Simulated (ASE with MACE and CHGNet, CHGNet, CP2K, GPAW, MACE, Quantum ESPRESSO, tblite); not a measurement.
## Twisted Janus MoSSe bilayer, 38.21° (42 atoms) in machine-learned potentials

How do the settings of machine-learned potentials change the result for twisted Janus MoSSe bilayer, 38.21° (42 atoms)? A plane-wave run serves as the yardstick.

Method: the method is named at each step, in ASE with MACE and CHGNet.

## 1. The starting structure

The cell holds 42 atoms: 14 Mo, 14 S and 14 Se. Cell: a = 8.519 Å, b = 8.519 Å, c = 23.690 Å, α = 90.0°, β = 90.0°, γ = 120.0°. It derives from MoSeS (Janus MoSSe). Janus MoSSe (a = 3.22 Å) under Janus MoSSe (a = 3.22 Å), bilayer, commensurate cell of 7 unit cells a layer, twist 38.21 deg; facing planes 3.23 Å apart; 14 Å of vacuum; layers as built, displaced by a Gaussian of 0.01 Å. Then every atom was moved at random, 0.05 Å r.m.s. a Cartesian component. Regions: layer 1, 21 atoms (7 Mo, 7 S and 7 Se); layer 2, 21 atoms (7 Mo, 7 S and 7 Se). Vacuum lies along c.

The yardstick, on the same geometry:

- method: Kohn-Sham DFT, PBE, SSSP efficiency 1.3.0 pseudopotentials, plane waves (Quantum ESPRESSO 7.5); sssp-pbe-1.3.0-efficiency, cutoffs 45/360 Ry, Γ point
- r.m.s. force component: 0.903 eV/Å
- longest force: 3.363 eV/Å
- gap (highest filled to lowest empty level): 0.968 eV
- time: 2.3 min on 4 MPI ranks of Arm Neoverse V1, shared host
- CPU time: 9.4 min

## 2. MACE MP-0b3 medium potential

Method: machine-learned interatomic potential MACE MP-0b3 medium, trained on PBE(+U) plane-wave data.

The input, run.py:

```python
import numpy as np
from ase.io import read
import mlip  # loads the published weights by name

atoms = read("structure.xyz")
atoms.calc = mlip.calc("mace-mp-0b3-medium")
energy = atoms.get_potential_energy()
forces = atoms.get_forces()
print(f"energy {energy:.6f} eV")
print("forces (eV/A)")
for i, (a, f) in enumerate(zip(atoms, forces)):
    print(f"{i:4d} {a.symbol:2s} {f[0]:10.5f} {f[1]:10.5f} {f[2]:10.5f}")
```

The input, structure.xyz:

```xyz
42
Lattice="8.51930 0.00000 0.00000 -4.25965 7.37793 0.00000 0.00000 0.00000 23.69000" Properties=species:S:1:pos:R:3 pbc="T T T"
Mo 0.56824 1.83637 8.70228
S 1.79676 0.29962 10.20897
Se 1.86960 0.36602 7.03948
Mo 0.01815 4.90809 8.72432
S 1.23053 3.51012 10.29733
Se 1.18227 3.53499 7.05986
Mo 3.66654 0.71079 8.73664
S 0.59017 6.79190 10.28051
Se 0.68027 6.63055 6.97244
Mo 3.04650 3.87548 8.76980
S 4.19145 2.48909 10.13695
Se 4.19989 2.46489 7.03190
Mo 2.39256 7.03309 8.67694
S 3.62228 5.54400 10.28051
Se 3.67395 5.65695 6.99589
Mo 6.07980 2.86588 8.73521
S 7.26871 1.39288 10.16325
Se 7.26121 1.36529 6.98310
Mo -2.99206 5.94115 8.69423
S -1.91024 4.51079 10.24095
Se -1.79872 4.53337 7.03356
Mo 4.86380 0.73669 15.05381
S 4.29492 2.45287 16.75262
Se 4.32141 2.49743 13.38675
Mo 2.44768 2.79933 15.29805
S 1.84072 4.59549 16.77773
Se 1.81440 4.59077 13.33107
Mo -2.34937 7.00048 15.26536
S 1.17528 1.49956 16.70287
Se 1.21860 1.44725 13.43436
Mo 0.06389 4.99102 15.18079
S -0.56773 6.74018 16.76518
Se -0.64419 6.69451 13.51372
Mo -0.53407 1.70843 15.11375
S -1.27538 3.58427 16.68747
Se -1.26299 3.53226 13.49335
Mo 2.97353 5.95849 15.09479
S 6.66567 0.35709 16.51880
Se 6.68152 0.34529 13.45284
Mo 5.40993 3.89820 15.12986
S 4.85200 5.62921 16.69411
Se 4.87364 5.59085 13.43057
```

The run is started by

```sh
> OMP_NUM_THREADS=1 python run.py > output.txt
```

The program printed:

```text
energy -287.696934 eV
forces (eV/A)
   0 Mo    0.23766   -1.02094    0.24109
   1 S    -0.00047    0.53874    0.18455
   2 Se   -0.34121    0.09994   -0.45570
   3 Mo   -0.35341    0.57475    1.15904
   4 S    -0.42033    0.00968   -0.14289
   5 Se    0.55796    0.01592   -1.11632
   6 Mo   -0.20964   -0.69123   -0.79496
   7 S     0.28070   -1.01197   -0.10120
   8 Se   -0.87815    0.26714   -0.09363
   9 Mo   -0.93493    0.67089   -1.46942
  10 S     0.76008   -0.48607    1.91604
  11 Se    0.40664    0.14824   -0.58421
  12 Mo    0.40818   -0.68008    0.77291
  13 S     0.20109    1.14387   -0.36698
  14 Se    0.11082   -0.35409    0.05884
  15 Mo   -0.29476   -1.08031   -1.14223
  16 S     0.19524    0.19473    0.92114
  17 Se    0.18605    0.59494   -0.23295
  18 Mo   -0.97406   -0.00845    0.16917
  19 S     0.94583    0.79418    0.82883
  20 Se    0.06371    0.23443   -0.99011
  21 Mo   -0.75757    0.37032    1.50358
  22 S     0.08597   -0.07179   -0.46429
  23 Se   -0.88115   -0.05676    0.34238
[...]
34 S     0.53417   -0.53030   -0.58236
  35 Se    0.72594   -0.05805   -0.02514
  36 Mo    0.71505   -0.84492    0.31881
  37 S     0.20469    0.08589    1.68769
  38 Se    0.38766    0.08675   -1.37562
  39 Mo    0.20452   -0.27361    1.01604
  40 S    -0.35894    0.12284    0.03375
  41 Se    0.10002    0.87456    0.22194
```

Banners, paths, timers and routine set-up lines are dropped from the logs unmarked, and long logs keep their key lines alone; longer cuts are marked.

Numbers from this run, and their distance from the reference:

- r.m.s. force component: 0.6847 eV/Å
- r.m.s. difference of force components: 304.7 meV/Å
- longest difference of force vectors: 1154 meV/Å
- force difference over r.m.s. force: 33.74 %
- slope of forces against the reference's: 0.7306
- correlation of force components: 0.9635

Length of the force difference by element (eV/Å):

| element | atoms | mean | most |
| --- | --- | --- | --- |
| Mo | 14 | 0.80 | 1.2 |
| S | 14 | 0.22 | 0.45 |
| Se | 14 | 0.24 | 0.55 |

Local excerpt of 13 atoms (numbers count through the whole input) about Mo25, which bears the longest force; x, y, z are measured from there.

| atom | x | y | z | distance (Å) | bonds | Fx | Fy | Fz (eV/Å) |
| --- | --- | --- | --- | --- | --- | --- | --- | --- |
| Mo25 | 0.00 | 0.00 | 0.00 | 0.00 | 6 | 0.31 | 0.85 | -2.11 |
| S29 | -1.27 | -1.30 | 1.40 | 2.30 | 3 | 0.12 | -1.09 | 1.05 |
| S23 | 1.85 | -0.35 | 1.45 | 2.38 | 3 | 0.09 | -0.07 | -0.46 |
| S26 | -0.61 | 1.80 | 1.48 | 2.40 | 3 | -0.01 | 0.15 | -0.44 |
| Se30 | -1.23 | -1.35 | -1.86 | 2.61 | 3 | 0.70 | -0.33 | 0.43 |
| Se24 | 1.87 | -0.30 | -1.91 | 2.69 | 3 | -0.88 | -0.06 | 0.34 |
| Se27 | -0.63 | 1.79 | -1.97 | 2.73 | 3 | -0.06 | -0.36 | 1.19 |
| Mo40 | 2.96 | 1.10 | -0.17 | 3.16 | 6 | 0.20 | -0.27 | 1.02 |
| Mo34 | -2.98 | -1.09 | -0.18 | 3.18 | 6 | -0.76 | 1.31 | 0.19 |
| Mo22 | 2.42 | -2.06 | -0.24 | 3.19 | 6 | -0.76 | 0.37 | 1.50 |
| Mo37 | 0.53 | 3.16 | -0.20 | 3.21 | 6 | 0.72 | -0.84 | 0.32 |
| Mo28 | -0.54 | -3.18 | -0.03 | 3.22 | 6 | -1.19 | 0.79 | -0.73 |
| Mo31 | -2.38 | 2.19 | -0.12 | 3.24 | 6 | -0.27 | -0.61 | 0.23 |

Atoms are counted from 1 here, from 0 in the log.

Forces lie 34 % from the reference's.

The difference per atom is largest on Mo (0.80 eV/Å on average, against 0.24 on Se).

## 3. CHGNet r2SCAN potential

Method: machine-learned interatomic potential CHGNet r2SCAN, trained on r2SCAN plane-wave data.

Changes to run.py since step 2:

```diff
@@ -5,3 +5,3 @@
 atoms = read("structure.xyz")
-atoms.calc = mlip.calc("mace-mp-0b3-medium")
+atoms.calc = mlip.calc("chgnet-r2scan")
 energy = atoms.get_potential_energy()
```

structure.xyz is that of step 2.

The program printed:

```text
CHGNet vr2scan initialized with 412,525 parameters
CHGNet will run on cpu
energy -712.072815 eV
forces (eV/A)
   0 Mo    0.33001   -0.92740   -0.09016
   1 S     0.00416    0.21633    0.14625
   2 Se   -0.21275    0.08409   -0.03111
   3 Mo   -0.16594    0.29837    0.32271
   4 S    -0.38606    0.04752   -0.20810
   5 Se    0.27894    0.08436   -0.15190
   6 Mo   -0.23013   -0.23353   -0.91642
   7 S     0.14017   -0.57167   -0.22439
   8 Se   -0.49575    0.15347    0.34544
   9 Mo   -0.52308    0.29975   -1.25467
  10 S     0.25529   -0.14981    1.35362
  11 Se    0.33003    0.10533    0.02663
  12 Mo    0.43031   -0.27461    0.23847
  13 S     0.13344    0.59239   -0.27579
  14 Se    0.08133   -0.27991    0.31782
  15 Mo   -0.22666   -0.86688   -1.12276
  16 S     0.13262    0.14328    0.55130
  17 Se    0.10394    0.40707    0.13619
  18 Mo   -0.73057    0.25422   -0.00023
  19 S     0.58192    0.40093    0.32332
  20 Se    0.14858    0.20857   -0.17368
  21 Mo   -0.09618    0.16453    0.84138
  22 S    -0.15485    0.03742   -0.39356
  23 Se   -0.82724    0.05916    0.75084
[...]
34 S     0.46452   -0.12853   -0.50872
  35 Se    0.61263    0.11978    0.23746
  36 Mo    0.60968   -0.28283   -0.13097
  37 S     0.14223   -0.11132    0.81254
  38 Se    0.25305   -0.07252   -0.48146
  39 Mo    0.53033   -0.25375    0.43238
  40 S    -0.06785    0.07196   -0.10615
  41 Se    0.08021    0.60454    0.65596
```

Numbers from this run, and their distance from the reference:

```yaml
r_m_s_force_component: 0.509 eV/Å
r_m_s_difference_of_force_components: 485.4 meV/Å
longest_difference_of_force_vectors: 1468 meV/Å
force_difference_over_r_m_s_force: 53.75 %
slope_of_forces_against_the_reference_s: 0.5144
correlation_of_force_components: 0.9126
```

Against the first run (34 %), the force difference from the reference is 54 %; this potential was trained at another functional than the reference's, which explains only part of so large a difference.

## 4. CHGNet 0.3.0 potential

Method: machine-learned interatomic potential CHGNet 0.3.0, trained on PBE(+U) plane-wave data.

Changes to run.py since step 3:

```diff
@@ -5,3 +5,3 @@
 atoms = read("structure.xyz")
-atoms.calc = mlip.calc("chgnet-r2scan")
+atoms.calc = mlip.calc("chgnet-0.3.0")
 energy = atoms.get_potential_energy()
```

structure.xyz is that of step 3.

The program printed:

```text
CHGNet v0.3.0 initialized with 412,525 parameters
CHGNet will run on cpu
energy -301.968292 eV
forces (eV/A)
   0 Mo    0.38659   -1.14207   -0.05797
   1 S     0.03628    0.36131    0.44287
   2 Se   -0.29340    0.04099   -0.38471
   3 Mo   -0.23483    0.44893    0.54526
   4 S    -0.38720    0.06723   -0.00141
   5 Se    0.28933    0.15819   -0.75749
   6 Mo   -0.23022   -0.37967   -1.02572
   7 S     0.18444   -0.77530    0.07850
   8 Se   -0.74898    0.16774    0.04890
   9 Mo   -0.73261    0.45444   -1.50469
  10 S     0.56367   -0.35399    1.90280
  11 Se    0.33273    0.13195   -0.32381
  12 Mo    0.57333   -0.42503    0.41225
  13 S     0.23924    0.86786   -0.12589
  14 Se    0.06246   -0.32050   -0.00926
  15 Mo   -0.32797   -1.07473   -1.26899
  16 S     0.10169    0.15422    1.08683
  17 Se    0.15787    0.49261   -0.10650
  18 Mo   -0.94470    0.21839   -0.00219
  19 S     0.76217    0.60567    0.70737
  20 Se    0.17976    0.29042   -0.65420
  21 Mo   -0.22957    0.26196    1.10180
  22 S    -0.04096    0.02653   -0.25720
  23 Se   -0.90700    0.03453    0.30717
[...]
34 S     0.48049   -0.36245   -0.30566
  35 Se    0.64180    0.15412   -0.09797
  36 Mo    0.81367   -0.37589    0.02776
  37 S     0.19345   -0.02112    1.44102
  38 Se    0.24397    0.01456   -0.83915
  39 Mo    0.65811   -0.39168    0.70347
  40 S    -0.26649    0.08168    0.20482
  41 Se    0.07412    0.75999    0.28635
```

Compared with the plane-wave run:

| Quantity | Value |
| --- | --- |
| r.m.s. force component | 0.6049 eV/Å |
| r.m.s. difference of force components | 353.9 meV/Å |
| longest difference of force vectors | 1287 meV/Å |
| force difference over r.m.s. force | 39.19 % |
| slope of forces against the reference's | 0.6476 |
| correlation of force components | 0.9667 |

Against the first run (34 %), the force difference from the reference is 39 %.

## 5. All runs compared

Differences are against the plane-wave reference, forces as r.m.s. over components; share is that over the reference's r.m.s. force, slope the least-squares factor from reference forces to these. Total energies of different programs have different zeros and aren't compared.

| run | Δ force, r.m.s. (meV/Å) | share (%) | slope | cores | CPU time | memory (GiB) |
| --- | --- | --- | --- | --- | --- | --- |
| reference | - | - | - | 4 | 9.4 min | 2.8 |
| MACE MP-0b3 medium potential | 305 | 33.7 | 0.731 | 1 | - | - |
| CHGNet r2SCAN potential | 485 | 53.8 | 0.514 | 1 | - | - |
| CHGNet 0.3.0 potential | 354 | 39.2 | 0.648 | 1 | - | - |

CPU time is summed over cores on a shared host, where runs went side by side, so it is rough. Memory under MPI is the largest rank's times the ranks.

A second geometry, displaced anew (every atom was moved at random, 0.08 Å r.m.s. a Cartesian component), gives an energy difference that all programs can be tested on. The reference puts it at 74.24 meV/atom.

| run | energy less the first geometry's (meV/atom) | error (meV/atom) | force share at the second geometry (%) |
| --- | --- | --- | --- |
| MACE MP-0b3 medium potential | 52.01 | -22.2 | 35.7 |
| CHGNet r2SCAN potential | 37.46 | -36.8 | 51.8 |
| CHGNet 0.3.0 potential | 49.04 | -25.2 | 38.0 |

## 6. Results

```
nearest in forces : MACE MP-0b3 medium potential, 34 %
```

Machine-learned potentials differ by 34 % (MACE MP-0b3 medium potential) to 54 % (CHGNet r2SCAN potential); they were trained on other programs' data, some at another functional. Among those trained on PBE data the slope goes as low as 0.65, which softening far from their training structures can give, though the reference's k-sampling is untested too. The energy difference between the two geometries, 74.2 meV/atom in the reference, is met best by MACE MP-0b3 medium potential (-22.2) and worst by CHGNet r2SCAN potential (-36.8). Machine-learned potentials mimic data converged in k, so the reference's own k-point error enters their differences. The reference's PBE has no dispersion term, which matters for the binding between molecules or layers. The electronic-structure runs sample only Γ, in a cell whose shortest periodic width is 7 Å.

[Also dropped from logs without a mark: logging warnings of Python, and SIESTA's first energy breakdown and zero terms.]

[Logs are printed without paths, hosts, clocks, repeated set-up lines and the standing remarks that a program may print on its own settings, such as how far it seeks lower states.]

[Hosts, paths, dates, database ids (printed as entryN), source tags and the programs' standing remarks are cut or masked in the printed files.]
